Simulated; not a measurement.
## KMgF3 (Pm-3m): how G0W0 depends on its starting point

How much of the starting functional survives in the G0W0 gap of KMgF3 (Pm-3m)?

Calculated with an electronic-structure code; G0W0 on several functionals, plane waves, PAW.

## Step 1: Starting point

Symmetry: Pm-3m, No. 221, cubic system. Conventional cell: a = 3.986 Å, b = 3.986 Å, c = 3.986 Å, α = 90.00°, β = 90.00°, γ = 90.00°. K has 12 F at 2.82 Å nearest. Nearest to Mg lie 6 F at 1.99 Å. F has 2 Mg at 1.99 Å and 4 K at 2.82 Å nearest. Farther neighbours and most contacts between anions are not listed.

The cell and positions come from the Crystallography Open Database and are kept as given unless a step says otherwise.

## Step 2: G0W0 on LDA

Now the one-shot GW correction: screening in the RPA, then the self-energy of the levels asked for. This step takes PAW set soft_1 files.

This step: G0W0 on LDA, plane waves, PAW; PAW set soft_1.

File input.yaml:

```yaml
crystal:
  lattice:
    - [3.9859, 0.0, 0.0]
    - [0.0, 3.9859, 0.0]
    - [0.0, 0.0, 3.9859]
  atoms:
    - { symbol: K, position: [0.5, 0.5, 0.5] }
    - { symbol: Mg, position: [0.0, 0.0, 0.0] }
    - { symbol: F, position: [0.5, 0.0, 0.0] }
    - { symbol: F, position: [0.0, 0.5, 0.0] }
    - { symbol: F, position: [0.0, 0.0, 0.5] }
kpoints:
  mp_grid: { grid: [4, 4, 4] }
hamiltonian:
  xc: lda
  pseudopotentials: { kind: paw, paw: { folder: soft_1 }, xc_functional: pbe }
scf:
  occupations: { method: fixed }
gw:
  n_empty_bands: 143
  ecut_chi: 100
  qp_bands: [v2, c2]
  qp_kpoints: band_edges
  screening: { model: contour_deformation }
```

On the command line:

```console
> dft run input.yaml --threads 3 --pin off --max-ram 92160MiB --backend cuda --events-out ev --progress --plain --runs-dir out --devices 1 --max-vram 13GiB
```

Numbers of over 12 decimals in the logs are rounded to 6 here.

The log of the run:

```text
GPUs: using 1 of 1 available (devices: 1).
Engine: dft, x86_64-unknown-linux-gnu
Pseudopotentials: kind: paw
Pseudopotential: K, paw, valence charge 9, recommended cutoff 420 eV (normal), soft_1/K.paw
Pseudopotential: Mg, paw, valence charge 10, recommended cutoff 420 eV (normal), soft_1/Mg.paw
Pseudopotential: F, paw, valence charge 7, recommended cutoff 420 eV (normal), soft_1/F.paw
Functional definition: SPW92
  exchange = slater_x
  correlation = pw_c
device memory: the entry about to start is reckoned to put 0.6 GiB on a device that reports 42.3 GiB free (of which the cap on the GPU budget leaves the run 13.0 GiB)
GPU FFT provider: cuFFT
GPU libraries: cuBLAS 13.8.2, cuFFT 12.4.0, cuSOLVER 12.3.4
Crystal: 5 atoms, lattice volume = 63.326 Å³
Basis set: ecut = 420 eV, 1237 PW (Γ)
Bands: 25, of which v1, the nominal top of the filled ones, is band 20 counted from 1 (19 counted from 0)
Symmetry: 48 space group operations
Space group: Pm-3m (ITA 221), of the structure as read, at distance tolerance 4.0e-5 Å
k-points: 10 of 64
Non-local potential: K, projectors of the file, l = 0: 3, l = 1: 2, l = 2: 2
Non-local potential: Mg, projectors of the file, l = 0: 3, l = 1: 2, l = 2: 1
Non-local potential: F, projectors of the file, l = 0: 2, l = 1: 2, l = 2: 1
PAW form: soft (Blöchl's): semilocal exchange-correlation on the pseudo side does not see the compensation charge
PAW frozen core: K, regenerated for the run's functional, and the local potential with it (the file was generated under x = pbe(κ = 0.804, μ = 0.219515), c = pbe(β = 0.066725))
PAW frozen core: Mg, regenerated for the run's functional, and the local potential with it (the file was generated under x = pbe(κ = 0.804, μ = 0.219515), c = pbe(β = 0.066725))
PAW frozen core: F, regenerated for the run's functional, and the local potential with it (the file was generated under x = pbe(κ = 0.804, μ = 0.219515), c = pbe(β = 0.066725))
PAW one-centre angular grid: K, 110 points (default); XC on 64 Gauss nodes
PAW one-centre angular grid: Mg, 110 points (default); XC on 64 Gauss nodes
PAW one-centre angular grid: F, 110 points (default); XC on 64 Gauss nodes
Initial density: superposition of atomic densities (chi_scale 0.1, normalization cell, long waves kept (reshape's long-wave potential 0.00 eV rms))
Initial wavefunctions: pseudopotential atomic-orbital guess
GPU buffer pool allocated for 19683 grid points (all kernels)
GPU transforms: local potential and band sums: pruned to the plane-wave sphere, on 27×27×27
Functional: x = slater, c = lda
SCF iter   1: F=—  HF=-5791.535284 eV  |F-HF|=—  |Δ(HF+E_count)|=         —  Δρ=1.54e-1  dr2=1.19e1  ethr=3.10e-3  ⟨swp⟩=4.0  Hψ=1100  notcnv=0  defer=14
preconditioner: auto → Resta (q_TF=auto, 2.527 Å⁻¹)  ε∞=3.7  [insulator: Δε(μ)=4.504 eV  Ē_g=15.561 eV  n_scr=18 (ndim 8)  ℏωp=25.6 eV  f_vac=0.000  ε∞_Penn≈3.7]
SCF iter   2: F=—  HF=-5787.987242 eV  |F-HF|=—  |Δ(HF+E_count)|=    3.55e0  Δρ=5.15e-2  dr2=1.23e0  ethr=3.10e-3  ⟨swp⟩=3.2  Hψ=594  notcnv=0  defer=23
SCF iter   3: F=—  HF=-5787.703917 eV  |F-HF|=—  |Δ(HF+E_count)|=   2.83e-1  Δρ=2.14e-2  dr2=3.47e-1  ethr=3.07e-3  ⟨swp⟩=3.0  Hψ=525  notcnv=0  defer=16
SCF iter   4: F=—  HF=-5787.604857 eV  |F-HF|=—  |Δ(HF+E_count)|=   9.91e-2  Δρ=7.90e-3  dr2=4.91e-2  ethr=8.68e-4  ⟨swp⟩=2.9  Hψ=410  notcnv=0  defer=25
SCF iter   5: F=—  HF=-5787.586662 eV  |F-HF|=—  |Δ(HF+E_count)|=   1.82e-2  Δρ=1.17e-3  dr2=1.40e-3  ethr=1.23e-4  ⟨swp⟩=3.0  Hψ=475  notcnv=0  defer=26
SCF iter   6: F=—  HF=-5787.586282 eV  |F-HF|=—  |Δ(HF+E_count)|=   3.80e-4  Δρ=2.19e-4  dr2=2.98e-5  ethr=3.50e-6  ⟨swp⟩=2.0  Hψ=559  notcnv=0  defer=26
SCF iter   7: F=—  HF=-5787.586278 eV  |F-HF|=—  |Δ(HF+E_count)|=   4.06e-6  Δρ=4.64e-5  dr2=1.40e-6  ethr=7.46e-8  ⟨swp⟩=2.0  Hψ=368  notcnv=0  defer=25
SCF iter   8: F=-5787.586277 eV  HF=-5787.586277 eV  |F-HF|=5.84e-8  |Δ(HF+E_count)|=   3.67e-7  Δρ=1.03e-5  dr2=8.39e-8  ethr=2.50e-10  ⟨swp⟩=9.1  Hψ=1177  notcnv=0
SCF 1 converged in 8 iterations: F = -5787.586277 eV  dr2 = 8.39e-8
  greatest PAW one-centre occupation: 1.000 electrons in one spin orbital (limit 2), on the Mg atom at site 1 (counted from 0), in its partial waves of l = 1
device memory: the entry about to start is reckoned to put 0.7 GiB on a device that reports 42.2 GiB free (of which the cap on the GPU budget leaves the run 13.0 GiB)
NSCF: frozen V_eff on 10 k-points, pencils in batches of 32, up to order 100
the band table was solved once the SCF had ended and its energy, with any forces and stress, was formed, with the checks that follow a solve (1142 applications of the Hamiltonian). They found nothing against the state; the energy, forces and stress were not computed again (output.eigenvalues in the input reference)
device memory: the entry about to start is reckoned to put 2.6 GiB on a device that reports 42.3 GiB free (of which the cap on the GPU budget leaves the run 13.0 GiB)
NSCF: frozen V_eff on 10 k-points
G₀W₀ screening: q 1/10
[... further progress lines ...]
SCF converged after 8 iterations
Free energy (F): -5787.586277 eV
Harris-Foulkes:  -5787.586277 eV  (|F-HF|=5.84e-8)
Internal energy: -5787.586277 eV  (E = F + TS)
E sigma→0 (E₀):  -5787.586277 eV
Fermi energy:    2.395957 eV
--- Per-component energies (eV) ---
  E_band       = -511.224110
  E_kinetic    = 918.771956
  E_local      = -3837.084625  (includes V_loc(G=0)·N_el)
  E_nonlocal   = 478.620551
  E_hartree    = 1359.620940
  E_xc         = -388.113696
  E_vxc        = -494.329178  (∫ρ·V_xc dr)
  E_paw        = -1598.513474  (= ΣΔE_a)
  E_vpaw       = -296.463478  (= ΣTr[D̂ρ^β])
  E_aug_tail   = 0.001889  (compensation charges beyond the density's cutoff)
  E_ewald      = -2721.637555
  E_core_change = 0.747735  (= ΣΔE_core)
  E_smearing   = -0.000000  (= −TS)
  E_closure    = -0.000000  (closes the sum)
  Σ components = -5787.586277   (vs F -5787.586277, Δ=0.00e0)
--- Band table (eV; the first three rows and the last of 10) ---
  k-point 0: bands = [... 16 lower, 1.7554, 2.0705, 2.0705, 2.0705, 9.3765, 12.2030, 12.2030, 14.4219, ... 1 higher]
  k-point 1: bands = [... 16 lower, 1.6367, 1.6367, 1.9613, 1.9613, 10.4028, 12.7158, 12.7674, 14.7043, ... 1 higher]
  k-point 2: bands = [... 16 lower, 1.5139, 1.5139, 1.8532, 1.8532, 12.1965, 12.5378, 13.2729, 15.0181, ... 1 higher]
  k-point 9: bands = [... 16 lower, 1.2645, 2.3960, 2.3960, 2.3960, 12.5960, 12.5960, 12.5960, 15.9816, ... 1 higher]
--- G₀W₀: contour deformation, 5 samples at zero and on the imaginary axis and 2 off it, 64 q-points, 143 empty bands' worth ---
  eigenvalues of the whole cell's RPA ε∞ on this k-mesh (on a slab, of 1 + 4πα/V) = 2.0772, 2.0772, 2.0772; static W/v taken at q = 0 is 0.481416
  bands read: the sum over 163 bands ends inside a degenerate multiplet in 4 slots, whose members it reads at an even weight; the widest, k=0: bands 163 to 165 (counted from 1) at 1/3 each
  gw.qp_kpoints: band_edges: 10 of 10 stored k-points solved, in 1 pass; an edge of the gap read off the rows below is read off those points alone
    ik  band        ε_KS         Σx   Σc(E_QP)       V_xc       Z   E_QP_lin       E_QP  E_QP is
     0    19      2.0705   -31.7179     5.4157   -24.0810  0.8096    -0.1943    -0.1507  root
     0    20      2.0705   -31.7179     5.4157   -24.0810  0.8096    -0.1943    -0.1507  root
     0    21      9.3765    -7.4160    -3.4087   -12.7360  0.8874    11.3038    11.2877  root
     0    22     12.2030    -4.9310    -3.5573   -10.9216  0.8878    14.6669    14.6363  root
     1    19      1.9613   -31.5221     5.4288   -23.8478  0.8090    -0.3295    -0.2842  root
     1    20      1.9613   -31.5221     5.4288   -23.8478  0.8090    -0.3295    -0.2842  root
     1    21     10.4028    -8.4132    -3.3352   -13.7801  0.8815    12.4538    12.4346  root
     1    22     12.7158    -5.8147    -3.5403   -11.9169  0.8829    15.3133    15.2777  root
     2    19      1.8532   -31.3114     5.4538   -23.5891  0.8082    -0.4624    -0.4153  root
     2    20      1.8532   -31.3114     5.4538   -23.5891  0.8082    -0.4624    -0.4153  root
     2    21     12.1965    -8.2797    -3.3456   -13.9185  0.8750    14.5176    14.4896  root
     2    22     12.5378    -8.9103    -3.5891   -14.8141  0.8748    14.8821    14.8524  root
     3    19      1.7997   -31.2032     5.4242   -23.5054  0.8086    -0.5214    -0.4740  root
     3    20      2.0769   -31.5615     5.4801   -23.8313  0.8081    -0.2190    -0.1732  root
     3    21     11.2061    -8.7104    -3.3728   -14.2209  0.8782    13.3662    13.3437  root
     3    22     13.1134    -6.3471    -3.5922   -12.5764  0.8798    15.7900    15.7505  root
     4    19      1.7272   -31.0982     5.4232   -23.3897  0.8084    -0.6062    -0.5580  root
     4    20      2.1126   -31.4526     5.5083   -23.6825  0.8075    -0.1960    -0.1491  root
     4    21     12.8427    -8.8838    -3.6028   -14.9617  0.8731    15.3528    15.3178  root
     4    22     12.8844    -8.3596    -3.4332   -14.1714  0.8726    15.2951    15.2630  root
     5    19      1.4840   -30.4718     5.3974   -22.7254  0.8076    -0.9181    -0.8650  root
     5    20      2.3744   -31.9058     5.5317   -24.1535  0.8078     0.1098     0.1538  root
     5    21     13.0985    -8.6316    -3.6300   -15.0307  0.8722    15.9125    15.8676  root
     5    22     13.8311    -8.3565    -3.5480   -14.6695  0.8686    16.6447    16.5961  root
[...]
8    19      2.0712   -31.3307     5.4900   -23.5763  0.8076    -0.2403    -0.1932  root
     8    20      2.3850   -31.9414     5.5362   -24.1859  0.8078     0.1219     0.1658  root
     8    21     12.8479    -7.3664    -3.6519   -13.6601  0.8783    15.5283    15.4897  root
     8    22     13.2682    -6.8722    -3.6973   -13.1606  0.8795    15.8970    15.8592  root
     9    19      2.3960   -31.9769     5.5409   -24.2175  0.8078     0.1335     0.1774  root
     9    20      2.3960   -31.9769     5.5409   -24.2175  0.8078     0.1335     0.1774  root
     9    21     12.5960    -6.2482    -3.6813   -12.4572  0.8838    15.1575    15.1237  root
     9    22     12.5960    -6.2482    -3.6813   -12.4572  0.8838    15.1575    15.1237  root
```

Wall time 12 s (1 × NVIDIA H100 80GB HBM3 (shared by 6 runs) with 3 threads of AMD EPYC 7R13 (Zen 3), shared host); peak memory 1.1 GiB; 14 s of CPU time.

The column dr2 measures how far the density is from self-consistency, as an energy; F and HF (Harris–Foulkes) agree once it is small.

Numbers from this step:

- bands summed: 163
- RPA ε∞ on this mesh (eigenvalues): 2.077, 2.077, 2.077
- plane waves in the screening matrix: 147
- q-points in the mesh: 64
- G0W0 gap on the mesh: 11.11 eV
- k of the valence top: -0.5, -0.5, -0.5
- k of the conduction bottom: 0, 0, 0
- starting gap on the mesh: 6.981 eV
- Z at the valence top: 0.8078
- Z at the conduction bottom: 0.8874
- least direct G0W0 gap on the computed points: 11.44 eV

The gap on the mesh goes from 6.98 eV to 11.11 eV, a correction of +4.13 eV. Between the two edge states, bare exchange in place of the xc potential would open the gap by 13.08 eV, and correlation takes back 8.95 eV.

## Step 3: G0W0 on PBEsol

The same correction from a different start measures what one shot leaves open.

This step: G0W0 on PBEsol, plane waves, PAW; PAW set soft_1.

Changes to input.yaml since step 2:

```diff
@@ -14,3 +14,3 @@
 hamiltonian:
-  xc: lda
+  xc: pbesol
   pseudopotentials: { kind: paw, paw: { folder: soft_1 }, xc_functional: pbe }
```

The log of the run:

```text
GPUs: using 1 of 1 available (devices: 1).
[...]
GPU FFT provider: cuFFT
GPU libraries: cuBLAS 13.8.2, cuFFT 12.4.0, cuSOLVER 12.3.4
Crystal: 5 atoms, lattice volume = 63.326 Å³
Basis set: ecut = 420 eV, 1237 PW (Γ)
Bands: 25, of which v1, the nominal top of the filled ones, is band 20 counted from 1 (19 counted from 0)
Symmetry: 48 space group operations
[...]
k-points: 10 of 64
[...]
GPU buffer pool allocated for 19683 grid points (all kernels)
[...]
SCF iter   1: F=—  HF=-5841.184760 eV  |F-HF|=—  |Δ(HF+E_count)|=         —  Δρ=1.50e-1  dr2=1.12e1  ethr=3.10e-3  ⟨swp⟩=4.0  Hψ=1100  notcnv=0  defer=14
[...]
SCF iter   8: F=-5837.499730 eV  HF=-5837.499730 eV  |F-HF|=2.06e-8  |Δ(HF+E_count)|=   8.08e-7  Δρ=5.40e-6  dr2=1.84e-8  ethr=2.50e-10  ⟨swp⟩=8.9  Hψ=1086  notcnv=0
SCF 1 converged in 8 iterations: F = -5837.499730 eV  dr2 = 1.84e-8
[...]
NSCF: frozen V_eff on 10 k-points, pencils in batches of 32, up to order 100
[...]
NSCF: frozen V_eff on 10 k-points
G₀W₀ screening: q 1/10
[... further progress lines ...]
SCF converged after 8 iterations
Free energy (F): -5837.499730 eV
[...]
Internal energy: -5837.499730 eV  (E = F + TS)
E sigma→0 (E₀):  -5837.499730 eV
Fermi energy:    2.715981 eV
[...]
--- Band table (eV; the first three rows and the last of 10) ---
  k-point 0: bands = [... 16 lower, 2.0821, 2.3931, 2.3931, 2.3931, 9.8618, 12.6726, 12.6726, 14.8353, ... 1 higher]
  k-point 1: bands = [... 16 lower, 1.9654, 1.9654, 2.2859, 2.2859, 10.8860, 13.1771, 13.2338, 15.1068, ... 1 higher]
  k-point 2: bands = [... 16 lower, 1.8423, 1.8423, 2.1810, 2.1810, 12.6873, 13.0212, 13.7251, 15.4212, ... 1 higher]
  k-point 9: bands = [... 16 lower, 1.5994, 2.7160, 2.7160, 2.7160, 13.0378, 13.0378, 13.0378, 16.5354, ... 1 higher]
[...]
0    19      2.3931   -31.7385     5.4243   -23.8639  0.8124    -0.1099    -0.0573  root
     0    20      2.3931   -31.7385     5.4243   -23.8639  0.8124    -0.1099    -0.0573  root
     0    21      9.8618    -7.2725    -3.3351   -12.1640  0.8896    11.4282    11.4181  root
     0    22     12.6726    -4.9750    -3.4707   -10.5647  0.8895    14.8136    14.7916  root
     1    19      2.2859   -31.5472     5.4377   -23.6332  0.8119    -0.2450    -0.1904  root
     1    20      2.2859   -31.5472     5.4377   -23.6332  0.8119    -0.2450    -0.1904  root
     1    21     10.8860    -8.2462    -3.2624   -13.1940  0.8839    12.5840    12.5714  root
     1    22     13.1771    -5.8372    -3.4548   -11.5551  0.8849    15.4665    15.4402  root
[...]
9    19      2.7160   -31.9934     5.5444   -24.0056  0.8107     0.2198     0.2726  root
     9    20      2.7160   -31.9934     5.5444   -24.0056  0.8107     0.2198     0.2726  root
     9    21     13.0378    -6.2214    -3.5937   -12.0510  0.8858    15.2989    15.2737  root
     9    22     13.0378    -6.2214    -3.5937   -12.0510  0.8858    15.2989    15.2737  root
```

Wall time 10 s (1 × NVIDIA H100 80GB HBM3 (shared by 6 runs) with 3 threads); peak memory 1.1 GiB; 12 s of CPU time.

This step gave:

```
bands summed                                 : 163
RPA ε∞ on this mesh (eigenvalues)            : 2.046, 2.046, 2.046
plane waves in the screening matrix          : 147
q-points in the mesh                         : 64
G0W0 gap on the mesh                         : 11.15 eV
k of the valence top                         : -0.5, -0.5, -0.5
k of the conduction bottom                   : 0, 0, 0
starting gap on the mesh                     : 7.146 eV
Z at the valence top                         : 0.8107
Z at the conduction bottom                   : 0.8896
least direct G0W0 gap on the computed points : 11.48 eV
```

Against the run with 4×4×4 mesh, 143 empty bands, screening to 100 eV, PAW set soft_1 files on LDA, the gap moves by +0.04 eV, while the start moved by +0.17 eV.

## Step 4: G0W0 on PBE

This step: G0W0 on PBE, plane waves, PAW; PAW set soft_1.

Changes to input.yaml since step 3:

```diff
@@ -14,4 +14,4 @@
 hamiltonian:
-  xc: pbesol
-  pseudopotentials: { kind: paw, paw: { folder: soft_1 }, xc_functional: pbe }
+  xc: pbe
+  pseudopotentials: { kind: paw, paw: { folder: soft_1 } }
 scf:
```

The log of the run:

```text
GPUs: using 1 of 1 available (devices: 1).
[...]
GPU FFT provider: cuFFT
GPU libraries: cuBLAS 13.8.2, cuFFT 12.4.0, cuSOLVER 12.3.4
Crystal: 5 atoms, lattice volume = 63.326 Å³
Basis set: ecut = 420 eV, 1237 PW (Γ)
Bands: 25, of which v1, the nominal top of the filled ones, is band 20 counted from 1 (19 counted from 0)
Symmetry: 48 space group operations
[...]
k-points: 10 of 64
[...]
1    22     13.4064    -5.8786    -3.4062   -11.4573  0.8867    15.6024    15.5790  root
[...]
9    19      2.8226   -32.0704     5.4937   -24.1569  0.8133     0.3523     0.4027  root
     9    20      2.8226   -32.0704     5.4937   -24.1569  0.8133     0.3523     0.4027  root
     9    21     13.2845    -6.2326    -3.5404   -11.9028  0.8876    15.4364    15.4144  root
     9    22     13.2845    -6.2326    -3.5404   -11.9028  0.8876    15.4364    15.4144  root
[key lines of the parts left out:]
SCF converged after 8 iterations
Free energy (F): -5894.704414 eV
Fermi energy:    2.822569 eV
```

It took 11 s on 1 × NVIDIA H100 80GB HBM3 (shared by 6 runs) with 3 threads; peak memory 1 GiB; 11 s of CPU time.

This step gave:

* bands summed: 163
* RPA ε∞ on this mesh (eigenvalues): 2.016, 2.016, 2.016
* plane waves in the screening matrix: 147
* G0W0 gap on the mesh: 11.14 eV
* k of the valence top: -0.5, -0.5, -0.5
* k of the conduction bottom: 0, 0, 0
* starting gap on the mesh: 7.334 eV
* least direct G0W0 gap on the computed points: 11.47 eV

Against the run with 4×4×4 mesh, 143 empty bands, screening to 100 eV, PAW set soft_1 files on PBEsol, the gap moves by −0.004 eV, while the start moved by +0.19 eV.

## Step 5: G0W0 on r2SCAN

This step: G0W0 on r2SCAN, plane waves, PAW; PAW set soft_1.

Changes to input.yaml since step 4:

```diff
@@ -14,3 +14,3 @@
 hamiltonian:
-  xc: pbe
+  xc: r2scan
   pseudopotentials: { kind: paw, paw: { folder: soft_1 } }
```

The log of the run:

```text
GPUs: using 1 of 1 available (devices: 1).
[...]
GPU FFT provider: cuFFT
GPU libraries: cuBLAS 13.8.2, cuFFT 12.4.0, cuSOLVER 12.3.4
Crystal: 5 atoms, lattice volume = 63.326 Å³
Basis set: ecut = 500 eV, 1575 PW (Γ), exchange–correlation on 120×120×120 points (64 copies of the dense FFT grid, shifted against one another)
Bands: 25, of which v1, the nominal top of the filled ones, is band 20 counted from 1 (19 counted from 0)
[...]
1    22     13.5627    -5.7462    -3.2290   -11.1206  0.8969    15.7271    15.7081  root
[...]
9    19      2.1997   -32.0741     5.1365   -24.9017  0.8281     0.1342     0.1639  root
     9    20      2.1997   -32.0741     5.1365   -24.9017  0.8281     0.1342     0.1639  root
     9    21     13.6026    -6.1571    -3.3565   -11.5443  0.8975    15.6498    15.6332  root
     9    22     13.6026    -6.1571    -3.3565   -11.5443  0.8975    15.6498    15.6332  root
[key lines of the parts left out:]
SCF converged after 8 iterations
Free energy (F): -5907.329499 eV
Fermi energy:    2.199700 eV
```

Wall time 8.4 s (1 × NVIDIA H100 80GB HBM3 (shared by 6 runs) with 3 threads); peak memory 1.1 GiB.

Numbers from this step:

```
bands summed                                 : 163
RPA ε∞ on this mesh (eigenvalues)            : 1.917, 1.917, 1.917
plane waves in the screening matrix          : 147
G0W0 gap on the mesh                         : 11.59 eV
k of the valence top                         : -0.5, -0.5, -0.5
k of the conduction bottom                   : 0, 0, 0
starting gap on the mesh                     : 8.276 eV
least direct G0W0 gap on the computed points : 11.93 eV
```

Against the run with 4×4×4 mesh, 143 empty bands, screening to 100 eV, PAW set soft_1 files on PBE, the gap moves by +0.45 eV, while the start moved by +0.94 eV.

(Part 1 of 2 ends here.)

[Paths, hosts, dates, memory and timing lines, banners, echoed tables and standing remarks are left out of the program output.]

[Logs are printed without paths, hosts, clocks, repeated set-up lines and the standing remarks that a program may print on its own settings, such as how far it seeks lower states.]

[Runs of the session that timed out or met a known fault of the program may be left out.]

[Cells called generated may have been cut or substituted from an entry of the Crystallography Open Database or the Materials Project.]

[Hosts, paths, dates, database ids (printed as entryN), source tags and the programs' standing remarks are cut or masked in the printed files.]
